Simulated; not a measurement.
# K on Sc(0001): change of the work function, part 4 of 5

Wanted: Δφ(θ) for K/Sc(0001), starting from the fcc site.

Plane-wave DFT, r2SCAN, built-in PAW.

So far, work function, upper face (eV): step 2 (the clean slab) 3.68; step 3 (37 atoms, coverage 0.111 ML, cell 3x3) 2.36; step 4 (17 atoms, coverage 0.25 ML, cell 2x2) 1.70.

**6. The slab at 0.25 ML, atoms frozen**

This step: plane-wave DFT, r2SCAN, built-in PAW.

To see where the charge goes, the covered slab, the bare substrate and the adsorbate layer are each run at the same frozen positions and on the same grid.

Contents of input.yaml:

```yaml
crystal:
  lattice:
    - [6.62, 0.0, 0.0]
    - [3.31, 5.733088173, 0.0]
    - [0.0, 0.0, 29.2469943085]
  atoms:
    - { symbol: Sc, position: [0.3333333333, 0.3333333333, 0.307723929] }
    - { symbol: Sc, position: [0.0, 0.0, 0.3979236252] }
    - { symbol: Sc, position: [0.3335533219, 0.3335533219, 0.4879792038] }
    - { symbol: Sc, position: [0.0011317462, 0.0011317462, 0.5733866517] }
    - { symbol: Sc, position: [0.3333333333, 0.8333333333, 0.307723929] }
    - { symbol: Sc, position: [0.0, 0.5, 0.3979236252] }
    - { symbol: Sc, position: [0.3335533219, 0.8328933562, 0.4879792038] }
    - { symbol: Sc, position: [0.0011317462, 0.4977365076, 0.5733866517] }
    - { symbol: Sc, position: [0.8333333333, 0.3333333333, 0.307723929] }
    - { symbol: Sc, position: [0.5, 0.0, 0.3979236252] }
    - { symbol: Sc, position: [0.8328933562, 0.3335533219, 0.4879792038] }
    - { symbol: Sc, position: [0.4977365076, 0.0011317462, 0.5733866517] }
    - { symbol: Sc, position: [0.8333333333, 0.8333333333, 0.307723929] }
    - { symbol: Sc, position: [0.5, 0.5, 0.3979236252] }
    - { symbol: Sc, position: [0.8333333333, 0.8333333333, 0.4869382018] }
    - { symbol: Sc, position: [0.5, 0.5, 0.5791667995] }
    - { symbol: K, position: [0.1666666667, 0.1666666667, 0.6906374489] }
kpoints:
  mp_grid: { grid: [5, 5, 1] }
hamiltonian:
  xc: r2scan
scf:
  occupations: { method: fermi_dirac, width: 0.1 }
  convergence: { dr2_threshold: 1.0e-08 }
efield:
  axis: 3
  dipole_correction: true
  ramp_position: 0.97
  ramp_width: 0.06
output:
  write_potential: true
  write_density: true
  volumetric_format: npy
```

Launch:

```bash
> dft run input.yaml --threads 8 --pin off --max-ram 12288MiB --backend cpu --events-out ev --progress --plain --runs-dir out
```

Numbers of over 12 decimals in the logs are rounded to 6 here.

The program printed:

```text
[...]
Crystal: 17 atoms, lattice volume = 1110.012 Å³
Basis set: ecut = 500 eV, 28031 PW (Γ), exchange–correlation on 200×200×864 points (64 copies of the dense FFT grid, shifted against one another)
Bands: 111, of which v1, the nominal top of the filled ones, is band 93 counted from 1 (92 counted from 0)
Symmetry: 6 space group operations
[...]
k-points: 5 of 25 (time reversal used)
[...]
SCF iter   1: F=—  HF=-35787.247801 eV  |F-HF|=—  |Δ(HF+E_count)|=         —  Δρ=1.10e-2  dr2=5.37e1  dr2_τ=5.20e-2  ethr=1.77e-3  p=0.766 e·Å  D=1.25e-1 V/Å  ΔV_dip=-3.65 eV  dr2_dipole=4.95e1  V_vac-E_F(+/−)=-0.12/3.53 eV  ⟨swp⟩=19.0  Hψ=3556  notcnv=0
[...]
SCF iter  13: F=-35786.410511 eV  HF=-35786.410511 eV  |F-HF|=1.48e-9  |Δ(HF+E_count)|=   2.77e-8  Δρ=3.70e-7  dr2=5.94e-9  dr2_τ=9.86e-11  ethr=5.41e-12  p=0.429 e·Å  D=6.99e-2 V/Å  ΔV_dip=-2.05 eV  dr2_dipole=4.08e-10  V_vac-E_F(+/−)=1.70/3.75 eV  ⟨swp⟩=14.6  Hψ=2270  notcnv=0
SCF 1 converged in 13 iterations: F = -35786.410511 eV  dr2 = 5.94e-9
[...]
SCF converged after 13 iterations
Free energy (F): -35786.410511 eV
[...]
Internal energy: -35785.292238 eV  (E = F + TS)
E sigma→0 (E₀):  -35785.851374 eV
Entropy (-TS):   -1.118273 eV (-65.781 meV/atom)
Fermi energy:    1.918278 eV
Dipole field:    D = 0.069938 V/Å  (p = 0.429021 e·Å, saw-weighted, corrected)
Work function:   Φ+ = 1.7046 eV   Φ− = 3.7501 eV
[...]
--- Band table (eV; the first three rows and the last of 5) ---
  k-point 0: bands = [... 89 lower, 1.6854, 1.7176, 1.7382, 1.7390, 1.7390, 1.9714, 2.3665, 2.3930, ... 14 higher]
  k-point 1: bands = [... 89 lower, 1.7356, 1.7502, 1.7813, 1.7981, 1.8572, 1.9755, 2.2544, 2.3178, ... 14 higher]
  k-point 2: bands = [... 89 lower, 1.7624, 1.8146, 1.8892, 1.8935, 1.9208, 2.0907, 2.1013, 2.1314, ... 14 higher]
  k-point 4: bands = [... 89 lower, 1.8020, 1.8342, 1.8849, 1.9450, 1.9833, 2.1029, 2.1389, 2.2050, ... 14 higher]
```

Run time: 39 s. Hardware: 8 threads of Arm Neoverse V2, shared host; peak memory 5.1 GiB.

This step gave:

```
dipole along the normal        : 0.4290 e·Å
step between the vacuum levels : -2.045 eV
```

The work function of the upper face is 1.70 eV.

**7. The substrate of the 0.25 ML cell alone**

System of this step: K/Sc(0001), substrate alone, atoms held. The cell holds 16 atoms: 16 Sc. Cell: a = 6.620 Å, b = 6.620 Å, c = 29.247 Å, α = 90.0°, β = 90.0°, γ = 60.0°. Vacuum lies along c.

The second part, atoms unmoved.

input.yaml: that of step 6 with these lines changed.

```diff
@@ -22,3 +22,2 @@
     - { symbol: Sc, position: [0.5, 0.5, 0.5791667995] }
-    - { symbol: K, position: [0.1666666667, 0.1666666667, 0.6906374489] }
 kpoints:
```

The program printed:

```text
[...]
Crystal: 16 atoms, lattice volume = 1110.012 Å³
Basis set: ecut = 500 eV, 28031 PW (Γ), exchange–correlation on 200×200×864 points (64 copies of the dense FFT grid, shifted against one another)
Bands: 106, of which v1, the nominal top of the filled ones, is band 88 counted from 1 (87 counted from 0)
Symmetry: 6 space group operations
[...]
k-points: 5 of 25 (time reversal used)
[...]
SCF iter   1: F=—  HF=-34243.040803 eV  |F-HF|=—  |Δ(HF+E_count)|=         —  Δρ=7.49e-3  dr2=1.89e0  dr2_τ=5.03e-2  ethr=1.77e-3  p=0.006 e·Å  D=1.05e-3 V/Å  ΔV_dip=-0.03 eV  dr2_dipole=1.22e-2  V_vac-E_F(+/−)=3.37/3.40 eV  ⟨swp⟩=14.4  Hψ=2655  notcnv=0  defer=1
[...]
SCF iter  11: F=-34243.150795 eV  HF=-34243.150795 eV  |F-HF|=1.38e-9  |Δ(HF+E_count)|=   6.30e-9  Δρ=4.67e-7  dr2=7.39e-9  dr2_τ=7.45e-11  ethr=5.68e-12  p=0.013 e·Å  D=2.04e-3 V/Å  ΔV_dip=-0.06 eV  dr2_dipole=1.59e-10  V_vac-E_F(+/−)=3.69/3.75 eV  ⟨swp⟩=10.2  Hψ=1294  notcnv=0
SCF 1 converged in 11 iterations: F = -34243.150795 eV  dr2 = 7.39e-9
[...]
SCF converged after 11 iterations
Free energy (F): -34243.150795 eV
[...]
Internal energy: -34241.956357 eV  (E = F + TS)
E sigma→0 (E₀):  -34242.553576 eV
Entropy (-TS):   -1.194438 eV (-74.652 meV/atom)
Fermi energy:    1.061491 eV
Dipole field:    D = 0.002052 V/Å  (p = 0.012587 e·Å, saw-weighted, corrected)
Work function:   Φ+ = 3.6890 eV   Φ− = 3.7490 eV
[...]
--- Band table (eV; the first three rows and the last of 5) ---
  k-point 0: bands = [... 84 lower, 0.8081, 0.8449, 0.8655, 0.8776, 0.8776, 1.1124, 1.1301, 1.5327, ... 14 higher]
  k-point 1: bands = [... 84 lower, 0.8694, 0.8845, 0.9113, 0.9214, 0.9803, 1.1095, 1.1595, 1.4178, ... 14 higher]
  k-point 2: bands = [... 84 lower, 0.9072, 0.9814, 0.9958, 1.0219, 1.0356, 1.1354, 1.2411, 1.2463, ... 14 higher]
  k-point 4: bands = [... 84 lower, 0.8915, 0.9676, 1.0424, 1.0707, 1.0870, 1.1205, 1.2508, 1.2606, ... 14 higher]
```

Wall time 30 s (8 threads); peak memory 4.9 GiB.

Numbers from this step:

```
energy at zero smearing        : -34242.5536 eV
work function, upper face      : 3.689 eV
work function, lower face      : 3.749 eV
dipole along the normal        : 0.01259 e·Å
step between the vacuum levels : -0.06001 eV
```

The work function of the upper face is 3.69 eV.

**8. The adsorbate layer of the 0.25 ML cell alone**

System of this step: K/Sc(0001), adsorbate layer alone, atoms held. The cell holds 1 atom: 1 K. Cell: a = 6.620 Å, b = 6.620 Å, c = 29.247 Å, α = 90.0°, β = 90.0°, γ = 60.0°. Vacuum lies along c.

The third part; a free layer of atoms may carry a moment, so spin is on.

input.yaml, the sections that differ from step 7:

```yaml
crystal:
  lattice:
    - [6.62, 0.0, 0.0]
    - [3.31, 5.733088173, 0.0]
    - [0.0, 0.0, 29.2469943085]
  atoms:
    - { symbol: K, position: [0.1666666667, 0.1666666667, 0.6906374489], spin: 1.0 }
magnetization:
  spin_polarized: true
# kpoints, hamiltonian, scf, efield, output: as in step 7
```

The program printed:

```text
[...]
Crystal: 1 atoms, lattice volume = 1110.012 Å³
Basis set: ecut = 500 eV, 28031 PW (Γ), exchange–correlation on 200×200×864 points (64 copies of the dense FFT grid, shifted against one another)
Bands: 9, of which v1, the nominal top of the filled ones, is band 5 counted from 1 (4 counted from 0)
Symmetry: 12 space group operations
k-points: 5 of 25
[...]
Starting moments: Σ|m| = 1 μB on 1 of 1 site
[...]
SCF iter   7: F=—  HF=-1541.834358 eV  |F-HF|=—  |Δ(HF+E_count)|=   4.49e-3  Δρ=8.36e-4 (↑8.36e-4 ↓8.36e-4)  dr2=3.53e-6  dr2_τ=7.87e-5  dr2_m=7.11e-3  M=0.135 μB ∫|m|=0.137 μB  β_m=0.70  ethr=7.58e-7  p=0.000 e·Å  D=4.62e-6 V/Å  ΔV_dip=-0.00 eV  dr2_dipole=2.93e-11  V_vac-E_F(+/−)=2.39/2.39 eV  ⟨swp⟩=2.7  Hψ=159  notcnv=0
[...]
spin-set hold released at iteration 7 (site moments contracting): the magnetisation degrees of freedom join the quasi-Newton model from the next iteration; the mixer history was flushed
SCF iter   8: F=—  HF=-1541.838494 eV  |F-HF|=—  |Δ(HF+E_count)|=   4.14e-3  Δρ=2.82e-4 (↑2.81e-4 ↓2.82e-4)  dr2=2.79e-6  dr2_τ=1.40e-5  dr2_m=8.05e-4  M=0.136 μB ∫|m|=0.137 μB  β_m=1.20  ethr=3.92e-8  p=0.000 e·Å  D=5.54e-6 V/Å  ΔV_dip=-0.00 eV  dr2_dipole=1.32e-12  V_vac-E_F(+/−)=2.39/2.39 eV  ⟨swp⟩=3.5  Hψ=194  notcnv=0  κ⁻¹=1.0e0(r=1)
[...]
SCF iter  21: F=-1541.838951 eV  HF=-1541.838951 eV  |F-HF|=2.84e-10  |Δ(HF+E_count)|=  5.70e-10  Δρ=1.35e-8 (↑1.25e-8 ↓1.35e-8)  dr2=1.28e-12  dr2_τ=3.16e-13  dr2_m=1.46e-12  M=0.180 μB ∫|m|=0.180 μB  ethr=1.00e-12  p=0.000 e·Å  D=5.88e-6 V/Å  ΔV_dip=-0.00 eV  dr2_dipole=1.63e-16  V_vac-E_F(+/−)=2.39/2.39 eV  ⟨swp⟩=4.6  Hψ=367  notcnv=0
SCF 1 converged in 21 iterations: F = -1541.838951 eV  dr2 = 1.28e-12
[...]
this state was not tested for a lower state beside it, because the mixer in use, unlike msr1, does not test its closes by its own steps (another_mixer; see scf.mixing.algorithm and scf.lower_state_search)
SCF converged after 21 iterations
Magnetization: 0.1799 μB (4.5900 up, 4.4100 down)
Absolute magnetization: 0.1800 μB (∫|ρ↑−ρ↓|, with the PAW one-centre terms)
[...]
Per-site moments (μB) at R_I (Å): [(0.121115, 2.730750)]
Free energy (F): -1541.838951 eV
[...]
Internal energy: -1541.785092 eV  (E = F + TS)
E sigma→0 (E₀):  -1541.812021 eV
Entropy (-TS):   -0.053859 eV (-53.859 meV/atom)
Fermi energy:    -2.041241 eV
Dipole field:    D = 0.000006 V/Å  (p = 0.000036 e·Å, saw-weighted, corrected)
Work function:   Φ+ = 2.3858 eV   Φ− = 2.3860 eV
[...]
--- Band table (eV; the first three rows and the last of 10) ---
[...]
```

It took 28 s on 8 threads; peak memory 3.3 GiB.

This step gave:

* energy at zero smearing: -1541.8120 eV
* total moment: 0.1799 μB
* site moments: 0.1211 μB
* work function, upper face: 2.386 eV
* dipole along the normal: 3.61e-5 e·Å

Site moment by atom:

| atom | site moment (μB) |
| --- | --- |
| K1 | 0.121 |

The free layer carries a moment of 0.2 μB a cell.

**9. Where the charge went at 0.25 ML**

This step: plane-wave DFT, r2SCAN, built-in PAW; density difference on adsorption.

The densities of the parts are taken from that of the whole and averaged over planes; the first moment of what is left gives the step in the potential.

This step gave:

```yaml
largest_charge_moved: 0.005423 e/Å²
potential_step_from_the_moved_charge: -1.986 eV
```

The electron density difference oscillates, so the rows of the table below give means over windows of 1 Å about each position, cut where the curve ends. Its maxima inside the range that stand out by 2 % of the span (Å: e/Å³): 11.6: 2.6e-4, 13.7: 7.0e-4, 16.2: 0.00231, 18.6: 0.00795. Its minima: 12.7: -2.5e-4, 14.8: -0.00159, 17.2: -0.00636, 21.7: -0.00220.

Planar mean, whole system less its parts. Electron density difference against z; means over each step:

| z (Å) | electron density difference (e/Å³) |
| --- | --- |
| 5 | 4.7e-8 |
| 6 | 1.1e-6 |
| 7 | 1.0e-5 |
| 8 | -1.6e-6 |
| 9 | -2.6e-6 |
| 10 | -9.3e-6 |
| 11 | -3.1e-5 |
| 12 | -5.1e-6 |
| 13 | -4.9e-5 |
| 14 | 3.9e-4 |
| 15 | -9.1e-4 |
| 16 | 0.00129 |
| 17 | -0.00465 |
| 18 | 0.00416 |
| 19 | 0.00518 |
| 20 | -6.9e-4 |
| 21 | -0.00157 |
| 22 | -0.00193 |
| 23 | -8.7e-4 |
| 24 | -2.4e-4 |
| 25 | -5.0e-5 |
| 26 | -8.6e-6 |
| 27 | -1.3e-6 |
| 28 | -1.9e-7 |

The electrons moved below z oscillates, so the rows of the table below give means over windows of 1 Å about each position, cut where the curve ends. Its maxima inside the range that stand out by 2 % of the span (Å: e/Å²): 14.4: 3.4e-4, 16.4: 7.3e-4, 19.5: 0.00542. Its minima: 13.1: -1.7e-4, 15.4: -6.2e-4, 17.6: -0.00432.

Planar mean, whole system less its parts. The electrons moved below z by z; means over each step:

| z (Å) | electrons moved below z (e/Å²) |
| --- | --- |
| 6 | 4.5e-7 |
| 7 | 5.6e-6 |
| 8 | 1.6e-5 |
| 9 | -6.6e-6 |
| 10 | 2.6e-5 |
| 11 | -4.0e-5 |
| 12 | 1.0e-5 |
| 13 | -1.3e-4 |
| 14 | 1.9e-4 |
| 15 | -3.3e-4 |
| 16 | 4.3e-5 |
| 17 | -0.00171 |
| 18 | -0.00254 |
| 19 | 0.00374 |
| 20 | 0.00512 |
| 21 | 0.00386 |
| 22 | 0.00194 |
| 23 | 6.0e-4 |
| 24 | 1.4e-4 |
| 25 | 2.5e-5 |
| 26 | 4.1e-6 |
| 27 | 6.0e-7 |
| 28 | 9.2e-8 |

(Continued in part 5 of 5.)

[Logs are printed without paths, hosts, clocks, repeated set-up lines and the standing remarks that a program may print on its own settings, such as how far it seeks lower states.]

[Hosts, paths, dates, database ids (printed as entryN), source tags and the programs' standing remarks are cut or masked in the printed files.]

[Maps of the electrostatic potential energy from the program leave out the sawtooth potential of an applied field or a dipole correction, so their vacuum need not be flat; planar profiles and work functions include it.]
